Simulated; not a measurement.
# Simulated STM of Ag(110)-(1x3) missing row, part 3 of 3

What would an STM show on Ag(110)-(1x3) missing row at several biases?

Plane-wave DFT, LDA, built-in PAW (the session's first sound run).

So far, work function, upper face (eV): step 2 (relaxation) 4.71; step 3 (images and spectra) 4.72.

## Step 4: Varying the input

Level of this step: plane-wave DFT, LDA, built-in PAW; Tersoff-Hamann images.

A run with a changed input: it repeats the earlier run that gave the images with kpoints.mp_grid.grid from [6, 20, 1] to [2, 5, 1]; its output block differs too.

The input, input.yaml:

```yaml
crystal:
  lattice:
    - [12.27, 0.0, 0.0]
    - [0.0, 2.8920667351, 0.0]
    - [0.0, 0.0, 22.7841334701]
  atoms:
    - { symbol: Ag, position: [1.7e-09, 0.0, 0.3730666348] }
    - { symbol: Ag, position: [0.3333333317, 0.0, 0.3730666348] }
    - { symbol: Ag, position: [0.6666666667, 0.0, 0.3730666348] }
    - { symbol: Ag, position: [0.1666666667, 0.5, 0.4365333174] }
    - { symbol: Ag, position: [0.5000000017, 0.5, 0.4365333174] }
    - { symbol: Ag, position: [0.8333333317, 0.5, 0.4365333174] }
    - { symbol: Ag, position: [0.0014280862, 0.0, 0.493908479] }
    - { symbol: Ag, position: [0.3319052471, 0.0, 0.493908479] }
    - { symbol: Ag, position: [0.6666666667, 0.0, 0.4997975507] }
    - { symbol: Ag, position: [0.1666666667, 0.5, 0.5597357252] }
    - { symbol: Ag, position: [0.4988606568, 0.5, 0.5569422535] }
    - { symbol: Ag, position: [0.8344726766, 0.5, 0.5569422535] }
    - { symbol: Ag, position: [-0.0007118696, 0.0, 0.6121769869] }
    - { symbol: Ag, position: [0.334045203, 0.0, 0.6121769869] }
kpoints:
  mp_grid: { grid: [2, 5, 1] }
hamiltonian:
  xc: lda
scf:
  occupations: { method: fermi_dirac, width: 0.05 }
  convergence: { dr2_threshold: 1.0e-09 }
  n_extra_bands: 28
efield:
  axis: 3
  dipole_correction: true
  ramp_position: 0.97
  ramp_width: 0.06
output:
  band_densities: [{ e_range: [-0.4, 0] }, { e_range: [0, 0.4] }]
  write_potential: true
  write_density: true
  volumetric_format: npy
```

Command:

```sh
> dft run input.yaml --threads 4 --pin off --max-ram 6144MiB --backend cpu --events-out ev --progress --plain --runs-dir out
```

Numbers of over 12 decimals in the logs are rounded to 6 here.

What it wrote:

```text
[...]
Crystal: 14 atoms, lattice volume = 808.510 Å³
Basis set: ecut = 420 eV, 15769 PW (Γ)
Bands: 161, of which v1, the nominal top of the filled ones, is band 133 counted from 1 (132 counted from 0)
Symmetry: 4 space group operations
[...]
k-points: 6 of 10
[...]
SCF iter   1: F=—  HF=-104408.038949 eV  |F-HF|=—  |Δ(HF+E_count)|=         —  Δρ=7.09e-3  dr2=4.05e-1  ethr=1.77e-3  p=-0.043 e·Å  D=-9.66e-3 V/Å  ΔV_dip=0.22 eV  dr2_dipole=6.56e-4  V_vac-E_F(+/−)=4.77/4.55 eV  ⟨swp⟩=7.5  Hψ=4004  notcnv=0  defer=35
[...]
SCF iter  11: F=-104407.938053 eV  HF=-104407.938053 eV  |F-HF|=3.20e-10  |Δ(HF+E_count)|=   3.74e-9  Δρ=2.59e-7  dr2=5.93e-10  ethr=1.00e-12  p=-0.031 e·Å  D=-6.94e-3 V/Å  ΔV_dip=0.16 eV  dr2_dipole=4.24e-13  V_vac-E_F(+/−)=4.87/4.71 eV  ⟨swp⟩=28.3  Hψ=4366  notcnv=0
SCF 1 converged in 11 iterations: F = -104407.938053 eV  dr2 = 5.93e-10
[...]
SCF converged after 11 iterations
Free energy (F): -104407.938053 eV
[...]
Internal energy: -104407.903384 eV  (E = F + TS)
E sigma→0 (E₀):  -104407.920718 eV
Entropy (-TS):   -0.034669 eV (-2.476 meV/atom)
Fermi energy:    1.619659 eV
Dipole field:    D = -0.006937 V/Å  (p = -0.030997 e·Å, saw-weighted, corrected)
Work function:   Φ+ = 4.8681 eV   Φ− = 4.7100 eV
[...]
--- Band table (eV; the first three rows and the last of 6) ---
  k-point 0: bands = [... 129 lower, -1.0174, -0.8920, -0.8003, 0.2634, 0.3662, 0.7979, 1.3524, 1.5384, ... 24 higher]
  k-point 1: bands = [... 129 lower, -0.9874, -0.0932, 0.2777, 1.1747, 1.4817, 1.8473, 2.3693, 2.6129, ... 24 higher]
  k-point 2: bands = [... 129 lower, 0.8216, 2.1169, 2.4248, 3.0484, 3.2429, 3.5155, 3.7291, 4.4495, ... 24 higher]
  k-point 5: bands = [... 129 lower, 1.2727, 1.6258, 1.7040, 3.2318, 3.3073, 3.7859, 3.9136, 4.0278, ... 24 higher]
--- Band densities, each state counted as filled ---
  window                                       electrons  max residual (eV)  cut levels
  e_range: [-0.4, 0]                            1.800000             2.6e-6           0
  e_range: [0, 0.4]                             1.600000             1.3e-5           0
```

Run time: 63 s. Hardware: 4 threads of Arm Neoverse N1, shared host; peak memory 2.6 GiB; 4 min of CPU time.

| quantity | this run | earlier run | difference |
| --- | --- | --- | --- |
| work function, upper face (eV) | 4.868 | 4.719 | 0.15 |
| work function, lower face (eV) | 4.710 | 4.586 | 0.12 |
| dipole along the normal (e·Å) | -0.03100 | -0.02618 | -0.0048 |
| decay constant at -0.4 V (Å⁻¹) | 1.221 | 1.212 | 0.0093 |
| corrugation at -0.4 V, setpoint from 3 Å (Å) | 1.292 | 1.195 | 0.097 |
| decay constant at +0.4 V (Å⁻¹) | 1.214 | 1.213 | 0.0016 |
| corrugation at +0.4 V, setpoint from 3 Å (Å) | 1.086 | 1.061 | 0.024 |

What moves beyond 0.01 in its unit (for the dipole 0.5 % and 5e-5 e·Å, for corrugations under 0.1 Å a tenth of their size): dipole along the normal (-0.00481 e·Å), work function, upper face (+0.149 eV), work function, lower face (+0.124 eV), corrugation at -0.4 V, setpoint from 3 Å (+0.0973 Å) and corrugation at +0.4 V, setpoint from 3 Å (+0.0245 Å).

The change shows in the results, which are not taken further.

## Step 5: Varying the input: basis.ecutwfc = "450 eV"

Another changed input: it repeats the earlier run that gave the images with basis.ecutwfc to 450 eV; its output block differs too.

input.yaml, as its differences from that of step 4:

```diff
@@ -21,3 +21,3 @@
 kpoints:
-  mp_grid: { grid: [2, 5, 1] }
+  mp_grid: { grid: [6, 20, 1] }
 hamiltonian:
@@ -38 +38,3 @@
   volumetric_format: npy
+basis:
+  ecutwfc: "450 eV"
```

What it wrote:

```text
[...]
Crystal: 14 atoms, lattice volume = 808.510 Å³
Basis set: ecut = 450 eV, 17303 PW (Γ)
Bands: 161, of which v1, the nominal top of the filled ones, is band 133 counted from 1 (132 counted from 0)
Symmetry: 4 space group operations
[...]
k-points: 44 of 120
[...]
SCF iter   1: F=—  HF=-104407.821859 eV  |F-HF|=—  |Δ(HF+E_count)|=         —  Δρ=6.82e-3  dr2=3.57e-1  ethr=1.77e-3  p=-0.043 e·Å  D=-9.66e-3 V/Å  ΔV_dip=0.22 eV  dr2_dipole=9.40e-3  V_vac-E_F(+/−)=4.67/4.45 eV  ⟨swp⟩=7.3  Hψ=29081  notcnv=0  defer=434
[...]
SCF iter  12: F=-104407.736453 eV  HF=-104407.736453 eV  |F-HF|=1.16e-10  |Δ(HF+E_count)|=  2.76e-10  Δρ=2.33e-8  dr2=3.39e-12  ethr=1.00e-12  p=-0.026 e·Å  D=-5.86e-3 V/Å  ΔV_dip=0.13 eV  dr2_dipole=2.04e-14  V_vac-E_F(+/−)=4.72/4.59 eV  ⟨swp⟩=1.7  Hψ=14634  notcnv=0
SCF 1 converged in 12 iterations: F = -104407.736453 eV  dr2 = 3.39e-12
[...]
SCF converged after 12 iterations
an eigenvalue changed by more than its tolerance at an iteration that met the thresholds in force, so the SCF went on 2 times: the last check was not made
the last check of whether an eigenvalue changes by more than its tolerance under the output density was not made (no_room)
Free energy (F): -104407.736453 eV
[...]
Internal energy: -104407.695578 eV  (E = F + TS)
E sigma→0 (E₀):  -104407.716015 eV
Entropy (-TS):   -0.040876 eV (-2.920 meV/atom)
Fermi energy:    1.745084 eV
Dipole field:    D = -0.005858 V/Å  (p = -0.026174 e·Å, saw-weighted, corrected)
Work function:   Φ+ = 4.7193 eV   Φ− = 4.5858 eV
[...]
--- Band table (eV; the first three rows and the last of 44) ---
  k-point 0: bands = [... 129 lower, -1.0092, -0.8878, -0.7792, 0.2808, 0.3754, 0.8215, 1.3677, 1.5416, ... 24 higher]
  k-point 1: bands = [... 129 lower, -1.0466, -0.9214, -0.6622, 0.3910, 0.4415, 0.9021, 1.4473, 1.6253, ... 24 higher]
  k-point 2: bands = [... 129 lower, -0.9974, -0.7553, -0.3960, 0.6144, 0.6743, 1.1305, 1.6673, 1.8573, ... 24 higher]
  k-point 43: bands = [... 129 lower, 1.7266, 2.2537, 2.3702, 2.8891, 3.0435, 3.2605, 3.4517, 4.3021, ... 24 higher]
--- Band densities, each state counted as filled ---
  window                                       electrons  max residual (eV)  cut levels
  e_range: [-0.4, 0]                            1.700000             7.1e-7           0
  e_range: [0, 0.4]                             1.800000             5.1e-6           0
```

Elapsed: 8.9 min, on 4 threads; peak memory 5.2 GiB; 35 min of CPU time.

Numbers from this step:

| Item | Value |
| --- | --- |
| energy at zero smearing | -104407.7160 eV |
| dipole along the normal | -0.02617 e·Å |

Tip height over the top atom over a1 and a2. Constant current at the density 6.303e-05 e/Å^3, sample bias -0.4 V.

Ten even steps from '0' (2.07 Å) to '9' (3.26 Å):
```
999877789999987643100013467899
999877789999987643100013467899
999877789999987643100013467899
998877788999987643100013467899
998877788999987643100013467899
998876788999987643100013467899
998876788999987643100013467899
998776778999987643100013467899
998776778999987643100013467899
998776778999987643100013467899
998776778999987643100013467899
998776778999987643100013467899
998776778999987643100013467899
998776778999987643100013467899
998776778999987643100013467899
998776778999987643100013467899
998876788999987643100013467899
998876788999987643100013467899
998877788999987643100013467899
998877788999987643100013467899
999877789999987643100013467899
999877789999987643100013467899
999877789999987643100013467899
999877789999987643100013467899
```
Columns: a1 from 0 to 0.967; rows upwards: a2 from 0 to 0.958.

Tip height over the top atom over a1 and a2. Constant current at the density 5.151e-05 e/Å^3, sample bias +0.4 V.

Ten even steps from '0' (2.17 Å) to '9' (3.23 Å):
```
998877788999998753200023578999
998877788999998753200023578999
998877788999998753200023578999
998877788999998753200023578999
998877788999998753200023578999
998877788999998753200023578999
998877788999998753200023578999
998877788999998753200023578999
998777778999998753200023578999
998777778999998753200023578999
998777778999998753200023578999
998777778999998753200023578999
998777778999998753200023578999
998777778999998753200023578999
998777778999998753200023578999
998877788999998753200023578999
998877788999998753200023578999
998877788999998753200023578999
998877788999998753200023578999
998877788999998753200023578999
998877788999998753200023578999
998877788999998753200023578999
998877788999998753200023578999
998877788999998753200023578999
```
Columns: a1 from 0 to 0.967; rows upwards: a2 from 0 to 0.958.

```csv
quantity,this run,earlier run,difference
"work function, upper face (eV)",4.719,4.719,-7.8e-5
"work function, lower face (eV)",4.586,4.586,-3.4e-5
dipole along the normal (e·Å),-0.02617,-0.02618,9.0e-6
decay constant at -0.4 V (Å⁻¹),1.212,1.212,-3.2e-5
"corrugation at -0.4 V, setpoint from 3 Å (Å)",1.195,1.195,-3.2e-5
decay constant at +0.4 V (Å⁻¹),1.213,1.213,-2.8e-5
"corrugation at +0.4 V, setpoint from 3 Å (Å)",1.061,1.061,-1.9e-5
```

Nothing in the table moves by 0.01 in its unit (for the dipole 0.5 % and 5e-5 e·Å). The run took 12 SCF cycles against 10.

## Step 6: Outcome

| Item | Value |
| --- | --- |
| work function | 4.72 eV |
| filled states, sample bias -0.05 V, setpoint the mean density at 3 Å | corrugation 1.5 Å, highest over Ag |
| filled states, sample bias -0.05 V, setpoint the mean density at 5 Å | corrugation 1.0 Å, highest over Ag |
| filled states, sample bias -0.4 V, setpoint the mean density at 3 Å | corrugation 1.2 Å, highest over Ag |
| filled states, sample bias -0.4 V, setpoint the mean density at 5 Å | corrugation 0.71 Å, highest over Ag |
| filled states, sample bias -1.2 V, setpoint the mean density at 3 Å | corrugation 1.5 Å, highest over Ag |
| filled states, sample bias -1.2 V, setpoint the mean density at 5 Å | corrugation 0.96 Å, highest over Ag |
| empty states, sample bias +0.05 V, setpoint the mean density at 3 Å | corrugation 1.1 Å, highest over Ag |
| empty states, sample bias +0.05 V, setpoint the mean density at 5 Å | corrugation 0.70 Å, highest over Ag |
| empty states, sample bias +0.4 V, setpoint the mean density at 3 Å | corrugation 1.1 Å, highest over Ag |
| empty states, sample bias +0.4 V, setpoint the mean density at 5 Å | corrugation 0.67 Å, highest over Ag |
| empty states, sample bias +1.2 V, setpoint the mean density at 3 Å | corrugation 1.5 Å, highest over Ag |
| empty states, sample bias +1.2 V, setpoint the mean density at 5 Å | corrugation 1.2 Å, highest over Ag |

**Reading.** The bright spots lie over Ag in the filled states and over Ag in the empty states, with corrugations from 0.67 to 1.5 Å. Between 3 and 5 Å the density falls as exp(−2κz) with κ from 1.04 to 1.23 Å⁻¹, so the current drops by a factor of 7.9 to 12 per ångström. Windows of 0.1 eV or less hold few states of the mesh, so their images are sensitive to sampling. The Tersoff-Hamann model takes an s-wave tip and leaves out forces between tip and sample. The in-plane cell was held at the value typed in, not relaxed. Spin-orbit coupling is left out, which matters for the bands of elements this heavy.

[Logs are printed without paths, hosts, clocks, repeated set-up lines and the standing remarks that a program may print on its own settings, such as how far it seeks lower states.]

[Hosts, paths, dates, database ids (printed as entryN), source tags and the programs' standing remarks are cut or masked in the printed files.]
